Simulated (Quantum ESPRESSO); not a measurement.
# 2H-MoSe2, 1 layer, rectangular cell: a series in strain along the second axis, part 2 of 7

Aim: how the results for 2H-MoSe2, 1 layer, rectangular cell change with strain along the second axis.

Quantum ESPRESSO 7.5; plane-wave DFT, PBE, GBRV ultrasoft pseudopotentials.

So far. Step 2 (Variable-cell relaxation of the reference):  The last row is no step: it is a fresh SCF in the final cell with a new plane-wave basis, +0 meV from the row before.

## (3) Relaxation with pw.x, -4 %

The input, m0.relax.in:

```
&control
  prefix = 'm0.relax'
  outdir = './out'
  pseudo_dir = './pseudo'
  nstep = 40
  forc_conv_thr = 0.0003
  calculation = 'relax'
  tstress = .true.
/
&system
  ibrav = 0
  nat = 6
  ntyp = 2
  ecutwfc = 50
  ecutrho = 250
  occupations = 'smearing'
  smearing = 'fd'
  degauss = 0.002
/
&electrons
  conv_thr = 1e-09
  mixing_beta = 0.4
  electron_maxstep = 120
  mixing_mode = 'plain'
/
&ions
/
ATOMIC_SPECIES
  Se  78.9710  se_pbe_v1.uspp.F.UPF
  Mo  95.9500  mo_pbe_v1.uspp.F.UPF
CELL_PARAMETERS angstrom
  3.31832021700000 0.00000000000000 0.00000000000000
  0.00000000000000 5.51758882080000 0.00000000000000
  0.00000000000000 0.00000000000000 18.53106367400000
ATOMIC_POSITIONS crystal
  Se  0.999999999900 0.333334077800 0.409929228600
  Se  0.500000000000 0.833334166800 0.409929240600
  Mo  0.000000000000 -0.000001680600 0.500000000000
  Mo  0.500000000000 0.499998525100 0.500000000000
  Se  0.999999999900 0.333334077800 0.590070771400
  Se  0.500000000000 0.833334166800 0.590070759400
K_POINTS automatic
  10 6 1 0 0 0
```

Command:

```sh
$ OMP_NUM_THREADS=1 mpirun -n 4 pw.x -nk 4 -in m0.relax.in > m0.relax.out
```

The program printed:

```text
[banner, memory and clock lines left out]
Program PWSCF v.7.5 starts
[citation notice left out]

[...]
Message from routine setup:
[...]
bravais-lattice index     =            0
     lattice parameter (alat)  =       6.2707  a.u.
     unit-cell volume          =    2289.6261 (a.u.)^3
     number of atoms/cell      =            6
     number of atomic types    =            2
     number of electrons       =        52.00
     number of Kohn-Sham states=           31
     kinetic-energy cutoff     =      50.0000  Ry
     charge density cutoff     =     250.0000  Ry
     scf convergence threshold =      1.0E-09
     mixing beta               =       0.4000
     number of iterations used =            8  plain     mixing
     energy convergence thresh.=      1.0E-04
     force convergence thresh. =      3.0E-04
     Exchange-correlation= SLA  PW   PBE  PBE
                           (   1   4   3   4   0   0   0)
     nstep                     =           40

[...]
PseudoPot. # 1 for Se read from file:
     ./pseudo/se_pbe_v1.uspp.F.UPF
     Pseudo is Ultrasoft + core correction, Zval =  6.0
     Generated by new atomic code, or converted to UPF format
     Using radial grid of  877 points,  6 beta functions with:
                l(1) =   0
                l(2) =   0
                l(3) =   1
                l(4) =   1
                l(5) =   2
                l(6) =   2
     Q(r) pseudized with  8 coefficients,  rinner =    1.300   1.300   1.300
                                                       1.300   1.300

     PseudoPot. # 2 for Mo read from file:
     ./pseudo/mo_pbe_v1.uspp.F.UPF
     Pseudo is Ultrasoft + core correction, Zval = 14.0
     Generated by new atomic code, or converted to UPF format
     Using radial grid of  889 points,  6 beta functions with:
                l(1) =   0
                l(2) =   0
                l(3) =   1
                l(4) =   1
                l(5) =   2
                l(6) =   2
     Q(r) pseudized with  6 coefficients,  rinner =    1.000   1.000   1.000
                                                       1.000   1.000

     atomic species   valence    mass     pseudopotential
     Se                6.00    78.97100     Se( 1.00)
     Mo               14.00    95.95000     Mo( 1.00)

      4 Sym. Ops. (no inversion) found

[...]
number of k points=    24  Fermi-Dirac smearing, width (Ry)=  0.0020
[...]
Dense  grid:   152851 G-vectors     FFT dimensions: (  32,  54, 180)

     Smooth grid:   109319 G-vectors     FFT dimensions: (  30,  48, 160)

     Initial potential from superposition of free atoms

     starting charge      51.9976, renormalised to      52.0000

     negative rho (up, down):  4.491E-03 0.000E+00
     Starting wfcs are   42 randomized atomic wfcs

     per-process dynamical memory:   134.4 Mb

     Self-consistent Calculation

     iteration #  1     ecut=    50.00 Ry     beta= 0.40
     Davidson diagonalization with overlap
     ethr =  1.00E-02,  avg # of iterations =  2.0

     Threshold (ethr) on eigenvalues was too large:
     Diagonalizing with lowered threshold

     Davidson diagonalization with overlap
     ethr =  8.98E-04,  avg # of iterations =  1.1

     negative rho (up, down):  4.635E-03 0.000E+00

     total energy              =    -453.19276339 Ry
     estimated scf accuracy    <       0.49937855 Ry

     iteration #  2     ecut=    50.00 Ry     beta= 0.40
[...]
negative rho (up, down):  4.477E-03 0.000E+00

[...]
total energy              =    -453.25037658 Ry
     estimated scf accuracy    <       1.12343400 Ry

     iteration #  3     ecut=    50.00 Ry     beta= 0.40
[...]
negative rho (up, down):  4.473E-03 0.000E+00

[...]
total energy              =    -453.37086131 Ry
     estimated scf accuracy    <       0.01717267 Ry

     iteration #  4     ecut=    50.00 Ry     beta= 0.40
[...]
negative rho (up, down):  4.532E-03 0.000E+00

[...]
total energy              =    -453.37231127 Ry
     estimated scf accuracy    <       0.04182329 Ry

     iteration #  5     ecut=    50.00 Ry     beta= 0.40
[...]
negative rho (up, down):  4.538E-03 0.000E+00

[...]
total energy              =    -453.38074089 Ry
     estimated scf accuracy    <       0.00702014 Ry

     iteration #  6     ecut=    50.00 Ry     beta= 0.40
[...]
negative rho (up, down):  4.542E-03 0.000E+00

[...]
total energy              =    -453.38029321 Ry
     estimated scf accuracy    <       0.00463960 Ry

[...]
iteration # 12     ecut=    50.00 Ry     beta= 0.40
[...]
negative rho (up, down):  4.560E-03 0.000E+00

[...]
total energy              =    -453.38077911 Ry
     estimated scf accuracy    <       0.00000006 Ry

     iteration # 13     ecut=    50.00 Ry     beta= 0.40
[...]
negative rho (up, down):  4.560E-03 0.000E+00

[...]
total energy              =    -453.38077911 Ry
     estimated scf accuracy    <          5.1E-09 Ry

     iteration # 14     ecut=    50.00 Ry     beta= 0.40
[...]
negative rho (up, down):  4.560E-03 0.000E+00

[...]
total energy              =    -453.38077912 Ry
     estimated scf accuracy    <          6.0E-09 Ry

     iteration # 15     ecut=    50.00 Ry     beta= 0.40
[...]
negative rho (up, down):  4.560E-03 0.000E+00

[...]
End of self-consistent calculation

          k = 0.0000 0.0000 0.0000 ( 13643 PWs)   bands (ev):

   -60.5291 -60.4967 -34.7792 -34.7176 -34.6471 -34.5964 -34.5133 -34.4581
   -14.1589 -13.1265 -12.1045 -11.9795  -5.5689  -5.3282  -4.7210  -3.6285
    -2.7974  -2.0766  -1.7620  -1.6732  -1.6217  -0.8951  -0.7401  -0.5935
    -0.3756  -0.1571   2.3505   2.7475   3.1095   3.3825   3.4735

          k = 0.0000 0.1002 0.0000 ( 13641 PWs)   bands (ev):

   -60.5269 -60.4989 -34.7582 -34.7129 -34.6518 -34.5909 -34.5189 -34.4801
   -14.0521 -13.0657 -12.2930 -12.0796  -5.3270  -5.1991  -4.4916  -3.5810
    -2.7055  -2.0092  -1.9701  -1.9088  -1.6252  -1.0869  -0.6616  -0.6307
    -0.5543  -0.1653   2.2979   2.5623   3.1189   3.2116   3.2203

[...]
ewald contribution        =     627.88416880 Ry

     convergence has been achieved in  15 iterations

     negative rho (up, down):  4.560E-03 0.000E+00

     Forces acting on atoms (cartesian axes, Ry/au):

     atom    1 type  1   force =     0.00000000    0.00637597   -0.01557222
     atom    2 type  1   force =     0.00000000    0.00637483   -0.01557265
     atom    3 type  2   force =     0.00000000   -0.01275128    0.00000000
     atom    4 type  2   force =     0.00000000   -0.01275032    0.00000000
     atom    5 type  1   force =     0.00000000    0.00637597    0.01557222
     atom    6 type  1   force =     0.00000000    0.00637483    0.01557265

     Total force =     0.038181     Total SCF correction =     0.000050

     Computing stress (Cartesian axis) and pressure

     negative rho (up, down):  4.560E-03 0.000E+00
          total   stress  (Ry/bohr**3)                   (kbar)     P=       18.32
   0.00006515   0.00000000   0.00000000            9.58        0.00        0.00
   0.00000000   0.00022298   0.00000000            0.00       32.80        0.00
   0.00000000   0.00000000   0.00008539            0.00        0.00       12.56

     BFGS Geometry Optimization
     Energy error            =      1.5E-03 Ry
     Gradient error          =      1.6E-02 Ry/Bohr

     number of scf cycles    =   1
     number of bfgs steps    =   0

     energy             new  =    -453.3807791158 Ry

     new trust radius        =       0.0168269697 bohr
     new conv_thr            =       0.0000000010 Ry

ATOMIC_POSITIONS (crystal)
Se               0.9999999999        0.3339455797        0.4094845449
Se               0.5000000000        0.8339455602        0.4094845445
Mo               0.0000000000       -0.0012246221        0.5000000000
Mo               0.5000000000        0.4987756760        0.5000000000
Se               0.9999999999        0.3339455797        0.5905154551
Se               0.5000000000        0.8339455602        0.5905154555

[...]
NEW-OLD atomic charge density approx. for the potential

     negative rho (up, down):  4.545E-03 0.000E+00

     per-process dynamical memory:   178.2 Mb

[...]
!    total energy              =    -453.38190421 Ry
[...]
Total force =     0.021344     Total SCF correction =     0.000048
[...]
number of bfgs steps    =   1
[...]
energy             new  =    -453.3819042144 Ry
[...]
new trust radius        =       0.0185096667 bohr
[...]
!    total energy              =    -453.38243707 Ry
[...]
Total force =     0.007110     Total SCF correction =     0.000008
[...]
number of bfgs steps    =   2
[...]
energy             new  =    -453.3824370706 Ry
[...]
new trust radius        =       0.0084915578 bohr
[...]
!    total energy              =    -453.38250354 Ry
[...]
Total force =     0.002826     Total SCF correction =     0.000009
[...]
number of bfgs steps    =   3
[...]
energy             new  =    -453.3825035382 Ry
[...]
new trust radius        =       0.0018382372 bohr
[...]
!    total energy              =    -453.38251039 Ry
[...]
Total force =     0.001316     Total SCF correction =     0.000005
[...]
number of bfgs steps    =   4
[...]
energy             new  =    -453.3825103876 Ry
[...]
new trust radius        =       0.0012404473 bohr
[...]
Self-consistent Calculation

     iteration #  1     ecut=    50.00 Ry     beta= 0.40
     Davidson diagonalization with overlap
     ethr =  1.00E-06,  avg # of iterations =  2.0

     Threshold (ethr) on eigenvalues was too large:
     Diagonalizing with lowered threshold

     Davidson diagonalization with overlap
     ethr =  1.75E-09,  avg # of iterations =  5.0

     negative rho (up, down):  4.547E-03 0.000E+00

     total energy              =    -453.38251193 Ry
     estimated scf accuracy    <       0.00000013 Ry

[...]
iteration #  8     ecut=    50.00 Ry     beta= 0.40
[...]
negative rho (up, down):  4.547E-03 0.000E+00

[...]
End of self-consistent calculation

          k = 0.0000 0.0000 0.0000 ( 13643 PWs)   bands (ev):

   -60.5238 -60.4919 -34.7536 -34.7045 -34.6367 -34.5817 -34.4997 -34.4386
   -14.0818 -13.1135 -12.0375 -11.9116  -5.4886  -5.2574  -4.7057  -3.5745
    -2.7081  -1.9295  -1.7992  -1.6708  -1.5021  -0.8512  -0.5809  -0.5285
    -0.3349  -0.2044   2.3988   2.7404   3.1852   3.3067   3.4048

          k = 0.0000 0.1002 0.0000 ( 13641 PWs)   bands (ev):

   -60.5216 -60.4940 -34.7330 -34.7000 -34.6412 -34.5762 -34.5052 -34.4602
   -13.9758 -13.0503 -12.2259 -12.0175  -5.2388  -5.1278  -4.4655  -3.5341
    -2.6175  -1.9994  -1.8245  -1.7914  -1.6291  -1.0355  -0.5853  -0.5294
    -0.5055  -0.2042   2.3323   2.5358   3.0559   3.1424   3.1914

[...]
the Fermi energy is     1.1435 ev

!    total energy              =    -453.38251196 Ry
     estimated scf accuracy    <          1.4E-12 Ry
     smearing contrib. (-TS)   =      -0.00000000 Ry
     internal energy E=F+TS    =    -453.38251196 Ry

     The total energy is F=E-TS. E is the sum of the following terms:
     one-electron contribution =   -1842.41892621 Ry
     hartree contribution      =     924.75797664 Ry
     xc contribution           =    -157.71923013 Ry
     ewald contribution        =     621.99766775 Ry

     convergence has been achieved in   8 iterations

     negative rho (up, down):  4.547E-03 0.000E+00

     Forces acting on atoms (cartesian axes, Ry/au):

     atom    1 type  1   force =     0.00000000   -0.00003886    0.00004341
     atom    2 type  1   force =     0.00000000   -0.00003876    0.00004358
     atom    3 type  2   force =     0.00000000    0.00007770    0.00000000
     atom    4 type  2   force =     0.00000000    0.00007755    0.00000000
     atom    5 type  1   force =     0.00000000   -0.00003886   -0.00004341
     atom    6 type  1   force =     0.00000000   -0.00003876   -0.00004358

     Total force =     0.000160     Total SCF correction =     0.000001

     Computing stress (Cartesian axis) and pressure

     negative rho (up, down):  4.547E-03 0.000E+00
          total   stress  (Ry/bohr**3)                   (kbar)     P=       11.01
   0.00004154   0.00000000   0.00000000            6.11        0.00        0.00
   0.00000000   0.00018384   0.00000000            0.00       27.04        0.00
   0.00000000   0.00000000  -0.00000085            0.00        0.00       -0.13

     Energy error            =      1.6E-06 Ry
     Gradient error          =      7.8E-05 Ry/Bohr

     bfgs converged in   6 scf cycles and   5 bfgs steps
     (criteria: energy <  1.0E-04 Ry, force <  3.0E-04 Ry/Bohr)

     End of BFGS Geometry Optimization

     Final energy             =    -453.3825119581 Ry

     File ./out/m0.relax.bfgs deleted, as requested
Begin final coordinates

ATOMIC_POSITIONS (crystal)
Se               0.9999999999        0.3343152823        0.4086696613
Se               0.5000000000        0.8343152725        0.4086696431
Mo               0.0000000000       -0.0019638970        0.5000000000
Mo               0.5000000000        0.4980361210        0.5000000000
Se               0.9999999999        0.3343152823        0.5913303387
Se               0.5000000000        0.8343152725        0.5913303569
End final coordinates

[...]
```

Elapsed: 6.3 min, on 4 MPI ranks of Arm Neoverse V1, shared host; peak memory 1.2 GiB.

The steps of the relaxation:

| step | energy less that of the first step (eV) | largest force (eV/Å) |
| --- | --- | --- |
| 1 | 0.0000 | 0.4326 |
| 2 | -0.0153 | 0.2598 |
| 3 | -0.0226 | 0.0905 |
| 4 | -0.0235 | 0.0375 |
| 5 | -0.0236 | 0.0194 |
| 6 | -0.0236 | 0.0020 |

The atoms that moved most (Å):

| atom | dx | dy | dz | length |
| --- | --- | --- | --- | --- |
| Se2 | 0.000 | 0.005 | -0.023 | 0.024 |
| Se6 | 0.000 | 0.005 | 0.023 | 0.024 |
| Se5 | 0.000 | 0.005 | 0.023 | 0.024 |
| Se1 | 0.000 | 0.005 | -0.023 | 0.024 |
| Mo4 | 0.000 | -0.011 | 0.000 | 0.011 |
| Mo3 | 0.000 | -0.011 | 0.000 | 0.011 |

Final coordinates:

```xyz
6
Lattice="3.3183 0.0000 0.0000 0.0000 5.5176 0.0000 0.0000 0.0000 18.5311" Properties=species:S:1:pos:R:3
Se    3.3183    1.8446    7.5731
Se    1.6592    4.6034    7.5731
Mo    0.0000   -0.0108    9.2655
Mo    1.6592    2.7480    9.2655
Se    3.3183    1.8446   10.9580
Se    1.6592    4.6034   10.9580
```

The relaxation lowers the energy by 4 meV an atom.

Read from the output:

```
free energy  : -6168.5833 eV
Fermi energy : 1.143 eV
```

(Part 2 of 7 ends here.)

[Logs are printed without paths, hosts, clocks, repeated set-up lines and the standing remarks that a program may print on its own settings, such as how far it seeks lower states.]

[Hosts, paths, dates, database ids (printed as entryN), source tags and the programs' standing remarks are cut or masked in the printed files.]

[Maps of the electrostatic potential energy from the unnamed code leave out the sawtooth potential of an applied field or a dipole correction, so their vacuum need not be flat; planar profiles and work functions include it.]
